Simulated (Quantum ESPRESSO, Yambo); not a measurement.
CF (chair-type functionalised monolayer), treated twice.

The cell holds 4 atoms: 2 C and 2 F. Its edges and angles: a = 2.606 Å, b = 2.606 Å, c = 15.000 Å, α = 90.0°, β = 90.0°, γ = 120.0°. Vacuum lies along c.

```xyz
4
Lattice="2.6063 0.0000 0.0000 -1.3032 2.2571 0.0000 0.0000 0.0000 15.0000" Properties=species:S:1:pos:R:3
C     0.0000    1.5048    7.7458
C     1.3032    0.7524    7.2542
F     0.0000    1.5048    9.1177
F     1.3032    0.7524    5.8823
```

The structure was relaxed with PBE. The runs that relaxed it are not among those shown.

The first (Yambo, G0W0 on PBE, norm-conserving files, 9×9×1 mesh, 65 bands, screening to 129.3 eV, Godby-Needs plasmon pole) moved the gap on the mesh from 3.20 eV to 6.94 eV.

What gap does the second give (Yambo, G0W0 on PBE, norm-conserving files, 9×9×1 mesh, 128 bands, screening to 163.3 eV, Godby-Needs plasmon pole)?

6.90 eV, that is −0.04 eV from the first. More bands and a higher cutoff deepen the correlation part, unequally for the two edges.

In the G0W0 run levels were corrected at 1 k point alone, so a gap called «on the mesh» is the least over those, and an edge elsewhere would be missed.

Wall times in the study that this comes from, which may hold more runs than are used here (PBE, CF, 4 atoms, cutoff 74 Ry), all on 4 MPI ranks of Arm Neoverse V1, shared host:

| program | run | k-mesh | bands | screening cutoff | frequencies | wall time |
| --- | --- | --- | --- | --- | --- | --- |
| Quantum ESPRESSO's pw.x | SCF | 15×15×1 | – | – | – | 14 s |
| Quantum ESPRESSO's pw.x | states at fixed density | 9×9×1 | 128 | – | – | 21 s |

Each time is that of one step. Some steps read the files of earlier runs, which need not all be listed here.

[Paths, hosts, dates, memory and timing lines, banners, echoed tables and standing remarks are left out of the program output.]

[Logs are printed without paths, hosts, clocks, repeated set-up lines and the standing remarks that a program may print on its own settings, such as how far it seeks lower states.]

[Runs of the session that timed out or met a known fault of the program may be left out.]

[Hosts, paths, dates, database ids (printed as entryN), source tags and the programs' standing remarks are cut or masked in the printed files.]

[This study's Quantum ESPRESSO runs used version 7.5.]
